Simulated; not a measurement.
**One crystal, many levels of theory: InTe (GaSe-type monolayer)**

Aim: the gap of InTe (GaSe-type monolayer) at several levels of theory on one structure, with the time that each takes.

Method: density functionals, hybrids and G0W0, plane waves, PAW.

## 1. Set-up

The cell holds 4 atoms: 2 In and 2 Te. Its edges and angles: a = 4.388 Å, b = 4.388 Å, c = 34.400 Å, α = 90.0°, β = 90.0°, γ = 120.0°. Vacuum lies along c.

The structure was relaxed with PBE. The runs that relaxed it are not among those shown. Spin-orbit coupling is left out unless a step names it. The Coulomb interaction is cut off across the vacuum.

The logs state that the PAW files were generated under PBE.

## 2. PBE on the 6×6×1 mesh

Levels along a band path and on the mesh show where this functional puts the band edges.

This step: DFT, PBE, plane waves, PAW; PAW set soft_1.

input.yaml reads:

```yaml
crystal:
  lattice:
    - [4.387624837, 0.0, 0.0]
    - [-2.1938124185, 3.7997945711, 0.0]
    - [0.0, 0.0, 34.4]
  atoms:
    - { symbol: In, position: [0.3333333333, 0.6666666667, 0.541019175] }
    - { symbol: In, position: [0.3333333333, 0.6666666667, 0.458980825] }
    - { symbol: Te, position: [0.6666666667, 0.3333333333, 0.5811509053] }
    - { symbol: Te, position: [0.6666666667, 0.3333333333, 0.4188490947] }
  periodic: [true, true, false]
kpoints:
  mp_grid: { grid: [6, 6, 1] }
  band_path:
    path:
      - [0, 0, 0]
      - [0.5, 0, 0]
      - [0.3333333333333, 0.3333333333333, 0]
      - [0, 0, 0]
    npoints: 10
hamiltonian:
  xc: pbe
  pseudopotentials: { kind: paw, paw: { folder: soft_1 } }
scf:
  occupations: { method: fermi_dirac, width: 0.02 }
  n_extra_bands: 5
output:
  eigenvalues: true
  forces: true
  stress: true
  write_density: true
  write_potential: true
  elf: true
  volumetric_format: npy
```

Started as:

```sh
$ dft run input.yaml --threads 3 --pin off --max-ram 92160MiB --backend cuda --events-out ev --progress --plain --runs-dir out --devices 1 --max-vram 13GiB
```

Numbers of over 12 decimals in the logs are rounded to 6 here.

The log of the run:

```text
scf.n_extra_bands = 5 over 29 filled bands (N_el = 58.0): the run solves 34 bands
GPUs: using 1 of 1 available (devices: 1).
Engine: dft, x86_64-unknown-linux-gnu
Pseudopotentials: kind: paw
Pseudopotential: In, paw, valence charge 13, recommended cutoff 420 eV (normal), soft_1/In.paw
Pseudopotential: Te, paw, valence charge 16, recommended cutoff 420 eV (normal), soft_1/Te.paw
Functional definition: PBE
  parameter kappa = 0.804
  parameter beta = 0.066725
  exchange = pbe_x(kappa = kappa, mu = beta*pi^2/3)
  correlation = pbe_c(beta = beta)
device memory: the entry about to start is reckoned to put 6.2 GiB on a device that reports 40.6 GiB free (of which the cap on the GPU budget leaves the run 13.0 GiB)
GPU FFT provider: cuFFT
GPU libraries: cuBLAS 13.8.2, cuFFT 12.4.0, cuSOLVER 12.3.4
Crystal: 4 atoms, lattice volume = 573.519 Å³
Basis set: ecut = 420 eV, 11293 PW (Γ), exchange–correlation on 60×60×480 points (8 copies of the dense FFT grid, shifted against one another)
Bands: 34, of which v1, the nominal top of the filled ones, is band 29 counted from 1 (28 counted from 0)
Symmetry: 12 space group operations
Space group: P-6m2 (ITA 187), of the structure as read, at distance tolerance 8.3e-5 Å
k-points: 7 of 36 (time reversal used)
Non-local potential: In, projectors of the file, l = 0: 2, l = 1: 2, l = 2: 2, l = 3: 1
Non-local potential: Te, projectors of the file, l = 0: 2, l = 1: 2, l = 2: 2, l = 3: 1
PAW form: soft (Blöchl's): semilocal exchange-correlation on the pseudo side does not see the compensation charge
PAW one-centre angular grid: In, 590 points (default); XC on 64 Gauss nodes
PAW one-centre angular grid: Te, 590 points (default); XC on 64 Gauss nodes
Initial density: superposition of atomic densities (neutral atoms: chi_scale 0, normalization atom)
Initial wavefunctions: pseudopotential atomic-orbital guess
GPU buffer pool allocated for 216000 grid points (all kernels)
GPU transforms: local potential and band sums: pruned to the plane-wave sphere, on 30×30×240
Functional: x = pbe(κ = 0.804, μ = 0.219515), c = pbe(β = 0.066725)
iter 1 solved again at ethr=1.62e-3 eV; its pass at ethr=3.10e-3 eV (dr2=9.40e-1 eV) is discarded
SCF iter   1: F=—  HF=-25157.463409 eV  |F-HF|=—  |Δ(HF+E_count)|=         —  Δρ=1.03e-2  dr2=9.38e-1  ethr=1.62e-3  ⟨swp⟩=1.0  Hψ=1778  notcnv=0
preconditioner: auto → Resta (q_TF=auto, 1.862 Å⁻¹)  ε∞=1.6  [insulator: Δε(μ)=1.386 eV  Ē_g=12.430 eV  σ=0.020 eV  W_gap=1.00  n_scr=74 (ndim 8)  ℏωp=9.6 eV  f_vac=0.718  D(μ)=0.00/eV (n_scr^D=0)  ε∞_Penn≈1.6  vacuum switching on, ρ_ref=1.1e-2 e/Å³]
SCF iter   2: F=—  HF=-25157.312044 eV  |F-HF|=—  |Δ(HF+E_count)|=   1.51e-1  Δρ=5.64e-3  dr2=2.86e-1  ethr=1.62e-3  ⟨swp⟩=4.6  Hψ=506  notcnv=0
SCF iter   3: F=—  HF=-25157.309922 eV  |F-HF|=—  |Δ(HF+E_count)|=   2.12e-3  Δρ=3.03e-3  dr2=1.69e-1  ethr=4.93e-4  ⟨swp⟩=4.0  Hψ=508  notcnv=0  defer=7
SCF iter   4: F=—  HF=-25157.288264 eV  |F-HF|=—  |Δ(HF+E_count)|=   2.17e-2  Δρ=8.74e-4  dr2=4.50e-3  ethr=2.92e-4  ⟨swp⟩=3.4  Hψ=343  notcnv=0  defer=7
SCF iter   5: F=—  HF=-25157.289999 eV  |F-HF|=—  |Δ(HF+E_count)|=   1.74e-3  Δρ=2.88e-4  dr2=4.10e-4  ethr=7.76e-6  ⟨swp⟩=3.9  Hψ=609  notcnv=0  defer=7
SCF iter   6: F=—  HF=-25157.289823 eV  |F-HF|=—  |Δ(HF+E_count)|=   1.76e-4  Δρ=1.00e-4  dr2=4.05e-5  ethr=7.06e-7  ⟨swp⟩=2.1  Hψ=389  notcnv=0  defer=7
SCF iter   7: F=—  HF=-25157.290220 eV  |F-HF|=—  |Δ(HF+E_count)|=   3.98e-4  Δρ=2.14e-5  dr2=4.07e-6  ethr=6.98e-8  ⟨swp⟩=3.1  Hψ=444  notcnv=0  defer=7
SCF iter   8: F=—  HF=-25157.290221 eV  |F-HF|=—  |Δ(HF+E_count)|=   8.90e-7  Δρ=8.25e-6  dr2=3.80e-7  ethr=7.02e-9  ⟨swp⟩=3.0  Hψ=464  notcnv=0  defer=7
SCF iter   9: F=-25157.290221 eV  HF=-25157.290221 eV  |F-HF|=4.52e-9  |Δ(HF+E_count)|=   1.52e-7  Δρ=1.24e-6  dr2=9.43e-9  ethr=1.72e-10  ⟨swp⟩=23.3  Hψ=2468  notcnv=0
SCF 1 converged in 9 iterations: F = -25157.290221 eV  dr2 = 9.43e-9
[...]
device memory: the entry about to start is reckoned to put 4.2 GiB on a device that reports 33.8 GiB free (of which the cap on the GPU budget leaves the run 13.0 GiB)
NSCF: frozen V_eff on 31 k-points
SCF converged after 9 iterations
Free energy (F): -25157.290221 eV
Harris-Foulkes:  -25157.290221 eV  (|F-HF|=4.52e-9)
Internal energy: -25157.290221 eV  (E = F + TS)
E sigma→0 (E₀):  -25157.290221 eV
Fermi energy:    -4.737076 eV
--- Per-component energies (eV) ---
  E_band       = -1385.552750
  E_kinetic    = 778.201577
  E_local      = -114339.016216  (includes V_loc(G=0)·N_el)
  E_nonlocal   = 786.185636
  E_hartree    = 56558.370550
  E_xc         = -528.672833
  E_vxc        = -379.593780  (∫ρ·V_xc dr)
  E_paw        = -17761.914408  (= ΣΔE_a)
  E_vpaw       = -1348.065679  (= ΣTr[D̂ρ^β])
  E_aug_tail   = 0.000497  (compensation charges beyond the density's cutoff)
  E_ewald      = 49349.554976
  E_smearing   = -0.000000  (= −TS)
  E_closure    = -0.000000  (closes the sum)
  Σ components = -25157.290221   (vs F -25157.290221, Δ=0.00e0)
--- Forces (eV/Å), atoms counted from 1 ---
  atom   1  In     0.00000000    -0.00000000     0.00239065
  atom   2  In     0.00000000    -0.00000000    -0.00239065
  atom   3  Te    -0.00000000     0.00000000    -0.00000997
  atom   4  Te    -0.00000000     0.00000000     0.00000997
  max |Σ_I F_I| component: 8.79e-17 eV/Å
--- 2D stress c σ (N/m, compression-positive) ---
       -0.013286       0.000000       0.000000
       -0.000000      -0.013286      -0.000000
        0.000000       0.000000       0.000000
  P = ½ c Tr σ = -0.0133 N/m
--- Band table (eV; the first three rows and the last of 7) ---
  k-point 0: bands = [... 25 lower, -5.8435, -5.7345, -5.7345, -5.4569, -4.0775, -3.1982, -1.6681, -1.6681, ... 1 higher]
  k-point 1: bands = [... 25 lower, -6.7291, -6.1620, -6.0152, -5.4335, -3.2797, -2.7545, -1.7344, -1.3534, ... 1 higher]
  k-point 2: bands = [... 25 lower, -6.9599, -6.6647, -6.4717, -5.9039, -3.5349, -3.2812, -1.4542, -1.3724, ... 1 higher]
  k-point 6: bands = [... 25 lower, -7.9626, -7.0149, -6.7006, -6.5221, -3.1262, -3.0667, -1.5542, -0.9350, ... 1 higher]
```

Elapsed: 13 s, on 1 × NVIDIA H100 80GB HBM3 (shared by 6 runs) with 3 threads of AMD EPYC 7R13 (Zen 3), shared host; peak memory 1.1 GiB.

Numbers from this step:

| Quantity | Value |
| --- | --- |
| filled bands | 29 |
| gap | 1.325 eV |
| valence top at | k = (0.067, 0.067, 0.000) |
| conduction bottom at | Γ |
| least direct gap | 1.379 eV |
| cell height | 34.4 Å |
| thickness between outer atoms | 5.583 Å |
| ionisation potential (top face) | 5.403 eV |
| electron affinity (top face) | 4.077 eV |

Over mesh and path the gap is 1.325 eV, from k = (0.067, 0.067, 0.000) to k = Γ. The least direct gap found is 1.379 eV, at k = Γ. On the 6×6×1 mesh alone the same run gives 1.356 eV, so that mesh misses an edge of PBE: 1.356 − 1.325 = +0.031 eV.

## 3. PBE+SOC on the 6×6×1 mesh

This run has two-component orbitals with spin-orbit coupling.

This step: DFT, PBE with spin-orbit coupling, plane waves, PAW; PAW set soft_1.

input.yaml, the sections that differ from step 2:

```yaml
hamiltonian:
  xc: pbe
  pseudopotentials: { kind: paw_fr, paw: { folder: soft_1 } }
scf:
  occupations: { method: fixed }
  n_extra_bands: 10
magnetization:
  noncollinear: true
  spin_orbit: true
output:
  eigenvalues: true
  forces: true
  stress: true
# crystal, kpoints: as in step 2
```

The log of the run:

```text
[...]
GPUs: using 1 of 1 available (devices: 1).
[...]
non-collinear run that drives no moment, with spin-orbit: no starting moment large enough to seed its density (crystal.atoms[].spin), no starting occupations that ask for one, no magnetisation constraint and no magnetic field, so the semilocal B_xc is pinned to zero
[...]
GPU FFT provider: cuFFT
GPU libraries: cuBLAS 13.8.2, cuFFT 12.4.0, cuSOLVER 12.3.4
Crystal: 4 atoms, lattice volume = 573.519 Å³
Basis set: ecut = 420 eV, 11293 PW (Γ), exchange–correlation on 60×60×480 points (8 copies of the dense FFT grid, shifted against one another)
Bands: 68, of which v1, the nominal top of the filled ones, is band 58 counted from 1 (57 counted from 0)
Symmetry: 12 space group operations + 12 with time reversal
[...]
k-points: 7 of 36 (time reversal used)
[...]
atom   1  In     0.00000000    -0.00000000    -0.00433729
  atom   2  In     0.00000000    -0.00000000     0.00433729
  atom   3  Te     0.00000000     0.00000000     0.00680996
  atom   4  Te     0.00000000     0.00000000    -0.00680996
  max |Σ_I F_I| component: 7.86e-17 eV/Å
--- 2D stress c σ (N/m, compression-positive) ---
        0.040028       0.000000       0.000000
        0.000000       0.040028       0.000000
        0.000000       0.000000       0.000000
  P = ½ c Tr σ = 0.0400 N/m
--- Band table (eV; the first three rows and the last of 7) ---
  k-point 0: bands = [... 54 lower, -5.4360, -5.4360, -5.2774, -5.2774, -4.0498, -4.0498, -3.1972, -3.1972, ... 6 higher]
  k-point 1: bands = [... 54 lower, -6.0006, -6.0006, -5.3429, -5.3429, -3.2627, -3.2627, -2.7549, -2.7549, ... 6 higher]
  k-point 2: bands = [... 54 lower, -6.4957, -6.4957, -5.8285, -5.8285, -3.5280, -3.5280, -3.2661, -3.2661, ... 6 higher]
  k-point 6: bands = [... 54 lower, -6.8973, -6.5861, -6.4777, -6.4708, -3.2757, -3.0782, -3.0335, -2.9725, ... 6 higher]
  ° read free of the cell's end (the report's vacuum.weakly_bound_levels)
[key lines of the parts left out:]
SCF converged after 9 iterations
Magnetization: |M| = 0.0000 μB,  M = (+0.0000, +0.0000, +0.0000) μB
Free energy (F): -25166.559785 eV
Fermi energy:    -5.277368 eV
```

Run time: 15 s. Hardware: 1 × NVIDIA H100 80GB HBM3 (shared by 6 runs) with 3 threads; peak memory 1.9 GiB.

This step gave:

```
filled bands                    : 58
gap                             : 1.222 eV
valence top at                  : k = (0.033, 0.033, 0.000)
conduction bottom at            : Γ
least direct gap                : 1.228 eV
cell height                     : 34.4 Å
thickness between outer atoms   : 5.583 Å
ionisation potential (top face) : 5.271 eV
electron affinity (top face)    : 4.050 eV
```

Over mesh and path the gap is 1.222 eV, from k = (0.033, 0.033, 0.000) to k = Γ. The least direct gap found is 1.228 eV, at k = Γ. On the 6×6×1 mesh alone the same run gives 1.228 eV, so that mesh misses an edge of PBE+SOC: 1.228 − 1.222 = +0.006 eV. PBE+SOC against PBE: 1.222 − 1.325 = −0.103 eV. Mesh, set of files and cutoff are the same, but the valence top lies at another k point, so this need not be the shift of one pair of states.

## 4. HSE06 on the 6×6×1 mesh

HSE06 mixes in a quarter of exact exchange at short range.

This step: DFT, HSE06, plane waves, PAW; PAW set soft_1.

input.yaml reads:

```yaml
crystal:
  lattice:
    - [4.387624837, 0.0, 0.0]
    - [-2.1938124185, 3.7997945711, 0.0]
    - [0.0, 0.0, 34.4]
  atoms:
    - { symbol: In, position: [0.3333333333, 0.6666666667, 0.541019175] }
    - { symbol: In, position: [0.3333333333, 0.6666666667, 0.458980825] }
    - { symbol: Te, position: [0.6666666667, 0.3333333333, 0.5811509053] }
    - { symbol: Te, position: [0.6666666667, 0.3333333333, 0.4188490947] }
  periodic: [true, true, false]
kpoints:
  mp_grid: { grid: [6, 6, 1] }
  band_path:
    path:
      - [0.0, 0.0, 0.0]
      - [0.5, 0.0, 0.0]
      - [0.3333333333, 0.3333333333, 0.0]
      - [0.0666666667, 0.0666666667, 0.0]
    npoints: 1
hamiltonian:
  xc: hse06
  pseudopotentials: { kind: paw, paw: { folder: soft_1 } }
scf:
  occupations: { method: fixed }
  n_extra_bands: 5
  convergence: { dr2_threshold: 1.0e-10 }
output:
  eigenvalues: true
```

The log of the run:

```text
[...]
GPUs: using 1 of 1 available (devices: 1).
[...]
davidson cushion auto → on  (no smearing: the cushion is to keep the highest requested band from converging to the state above it; pin scf.eigensolver.cushion to override)
[...]
GPU FFT provider: cuFFT
GPU libraries: cuBLAS 13.8.2, cuFFT 12.4.0, cuSOLVER 12.3.4
Crystal: 4 atoms, lattice volume = 573.519 Å³
Basis set: ecut = 420 eV, 11293 PW (Γ)
[...]
k-point 0: bands = [... 25 lower, -6.3709, -6.2521, -6.2521, -5.9050, -3.8742, -2.9799, -1.4081, -1.4081, ... 1 higher]
  k-point 1: bands = [... 25 lower, -7.3280, -6.7141, -6.5576, -5.9043, -3.0442, -2.5637, -1.4582, -1.0693, ... 1 higher]
  k-point 2: bands = [... 25 lower, -7.5973, -7.2637, -7.0596, -6.4114, -3.3304, -3.1702, -1.2263, -1.1374, ... 1 higher]
  k-point 6: bands = [... 25 lower, -8.6845, -7.6750, -7.2699, -7.1440, -2.9950, -2.8708, -1.3349, -0.6735, ... 1 higher]
  the weakly bound empty levels are not read free of the cell's end (exact_exchange)
[key lines of the parts left out:]
Free energy (F): -25174.203248 eV
Fermi energy:    -5.904296 eV
```

It took 39 s on 1 × NVIDIA H100 80GB HBM3 (shared by 6 runs) with 3 threads; peak memory 1.7 GiB.

Numbers from this step:

```yaml
gap: 1.992 eV
valence_top_at: k = (0.067, 0.067, 0.000)
conduction_bottom_at: Γ
least_direct_gap: 2.031 eV
ionisation_potential_top_face: 5.866 eV
electron_affinity_top_face: 3.874 eV
exact_exchange_fraction: 0.25
```

Over mesh and listed points the gap is 1.992 eV, from k = (0.067, 0.067, 0.000) to k = Γ. The least direct gap found is 2.031 eV, at k = Γ. On the 6×6×1 mesh alone the same run gives 2.030 eV, so that mesh misses an edge of HSE06: 2.030 − 1.992 = +0.038 eV. HSE06 against PBE: 1.992 − 1.325 = +0.667 eV, with the same mesh, files and cutoff, and both edges at the same k points.

## 5. PBE0 on the 6×6×1 mesh

PBE0 mixes in a quarter of exact exchange at all distances.

This step: DFT, PBE0, plane waves, PAW; PAW set soft_1.

Changes to input.yaml since step 4:

```diff
@@ -21,3 +21,3 @@
 hamiltonian:
-  xc: hse06
+  xc: pbe0
   pseudopotentials: { kind: paw, paw: { folder: soft_1 } }
@@ -26,4 +26,7 @@
   n_extra_bands: 5
-  convergence: { dr2_threshold: 1.0e-10 }
 output:
   eigenvalues: true
+  write_density: true
+  write_potential: true
+  elf: true
+  volumetric_format: npy
```

The log of the run:

```text
[...]
GPUs: using 1 of 1 available (devices: 1).
[...]
GPU FFT provider: cuFFT
GPU libraries: cuBLAS 13.8.2, cuFFT 12.4.0, cuSOLVER 12.3.4
Crystal: 4 atoms, lattice volume = 573.519 Å³
Basis set: ecut = 420 eV, 11293 PW (Γ)
Bands: 34, of which v1, the nominal top of the filled ones, is band 29 counted from 1 (28 counted from 0)
Symmetry: 12 space group operations
[...]
k-points: 7 of 36 (time reversal used)
[...]
k-point 0: bands = [... 25 lower, -6.7052, -6.5804, -6.5804, -6.2439, -3.5834, -2.6703, -1.0588, -1.0588, ... 1 higher]
  k-point 1: bands = [... 25 lower, -7.6904, -7.0562, -6.8934, -6.2406, -2.7234, -2.2399, -1.1137, -0.7125, ... 1 higher]
  k-point 2: bands = [... 25 lower, -7.9725, -7.6192, -7.4075, -6.7563, -3.0060, -2.8559, -0.8800, -0.7922, ... 1 higher]
  k-point 6: bands = [... 25 lower, -9.0803, -8.0588, -7.6284, -7.5047, -2.6761, -2.5277, -0.9854, -0.3185, ... 1 higher]
  the weakly bound empty levels are not read free of the cell's end (exact_exchange)
[key lines of the parts left out:]
Free energy (F): -25171.094834 eV
Fermi energy:    -6.240624 eV
```

Elapsed: 35 s, on 1 × NVIDIA H100 80GB HBM3 (shared by 6 runs) with 3 threads; peak memory 1.8 GiB; 51 s of CPU time.

This step gave:

```yaml
gap: 2.620 eV
valence_top_at: k = (0.067, 0.067, 0.000)
conduction_bottom_at: Γ
least_direct_gap: 2.661 eV
ionisation_potential_top_face: 6.203 eV
electron_affinity_top_face: 3.583 eV
exact_exchange_fraction: 0.25
```

Over mesh and listed points the gap is 2.620 eV, from k = (0.067, 0.067, 0.000) to k = Γ. The least direct gap found is 2.661 eV, at k = Γ. On the 6×6×1 mesh alone the same run gives 2.657 eV, so that mesh misses an edge of PBE0: 2.657 − 2.620 = +0.037 eV. PBE0 against HSE06: 2.620 − 1.992 = +0.628 eV, with the same mesh, files and cutoff, and both edges at the same k points. The program's warnings for this run: xc potential rough in thin density.

## 6. G0W0@PBE, 6×6×1 mesh, 1502 empty bands, screening to 110 eV, PAW set soft_1 files

G0W0 replaces the xc potential by a self-energy built once from the orbitals of the start. Levels are corrected in the window of bands that the input names, at points of the mesh.

This step: G0W0 on PBE, plane waves, PAW; PAW set soft_1.

input.yaml reads:

```yaml
crystal:
  lattice:
    - [4.387624837, 0.0, 0.0]
    - [-2.1938124185, 3.7997945711, 0.0]
    - [0.0, 0.0, 34.4]
  atoms:
    - { symbol: In, position: [0.3333333333, 0.6666666667, 0.541019175] }
    - { symbol: In, position: [0.3333333333, 0.6666666667, 0.458980825] }
    - { symbol: Te, position: [0.6666666667, 0.3333333333, 0.5811509053] }
    - { symbol: Te, position: [0.6666666667, 0.3333333333, 0.4188490947] }
  periodic: [true, true, false]
kpoints:
  mp_grid: { grid: [6, 6, 1] }
hamiltonian:
  xc: pbe
  pseudopotentials: { kind: paw, paw: { folder: soft_1 } }
scf:
  occupations: { method: fixed }
  convergence: { dr2_threshold: 1.0e-10 }
gw:
  n_empty_bands: 1502
  ecut_chi: 110.0
  qp_bands: [v2, c2]
  qp_kpoints: band_edges
  screening: { model: contour_deformation }
```

The log of the run:

```text
GPUs: using 1 of 1 available (devices: 1).
[...]
GPU FFT provider: cuFFT
GPU libraries: cuBLAS 13.8.2, cuFFT 12.4.0, cuSOLVER 12.3.4
Crystal: 4 atoms, lattice volume = 573.519 Å³
Basis set: ecut = 420 eV, 11293 PW (Γ)
Bands: 35, of which v1, the nominal top of the filled ones, is band 29 counted from 1 (28 counted from 0)
Symmetry: 12 space group operations
[...]
k-points: 7 of 36 (time reversal used)
[...]
1    31     -2.7545    -7.1726    -3.5063   -10.9307  0.7550    -2.5007    -2.5028  root
[...]
6    28     -6.7006   -13.9420     1.1295   -12.0313  0.7255    -7.5076    -7.4818  root
     6    29     -6.5221   -15.1518     1.6048   -12.7840  0.7003    -7.3176    -7.2850  root
     6    30     -3.1262    -9.7591    -3.4315   -13.5296  0.7439    -2.7839    -2.7873  root
     6    31     -3.0667    -6.1339    -3.1695    -9.4206  0.7579    -2.9491    -2.9495  root
[key lines of the parts left out:]
SCF converged after 12 iterations
Free energy (F): -25157.290211 eV
Fermi energy:    -5.433540 eV
```

The job ended after 91 s (1 × NVIDIA H100 80GB HBM3 (shared by 6 runs) with 3 threads; peak memory 6.1 GiB).

This step gave:

| Quantity | Value |
| --- | --- |
| bands summed | 1531 |
| plane waves in the screening matrix | 1523 |
| G0W0 gap over the corrected points | 2.360 eV |
| k of the valence top | 0, 0.1667, 0 |
| k of the conduction bottom | 0, 0, 0 |
| starting gap on the mesh | 1.356 eV |
| Z at the valence top | 0.7337 |
| Z at the conduction bottom | 0.7578 |
| least direct G0W0 gap over the corrected points | 2.377 eV |

Over all 7 irreducible mesh points the G0W0 gap is 2.360 eV, from k = (0.000, 0.167, 0.000) to k = Γ. The PBE gap of this run on the mesh is 1.356 eV. The two states that bound the G0W0 gap lie that far apart at the start, so the correction of the gap is 2.360 − 1.356 = +1.004 eV.

[end of part 1 of 2]

[Paths, hosts, dates, memory and timing lines, banners, echoed tables and standing remarks are left out of the program output.]

[Logs are printed without paths, hosts, clocks, repeated set-up lines and the standing remarks that a program may print on its own settings, such as how far it seeks lower states.]

[Runs of the session that timed out or met a known fault of the program may be left out.]

[Cells called generated may have been cut or substituted from an entry of the Crystallography Open Database or the Materials Project.]

[Hosts, paths, dates, database ids (printed as entryN), source tags and the programs' standing remarks are cut or masked in the printed files.]
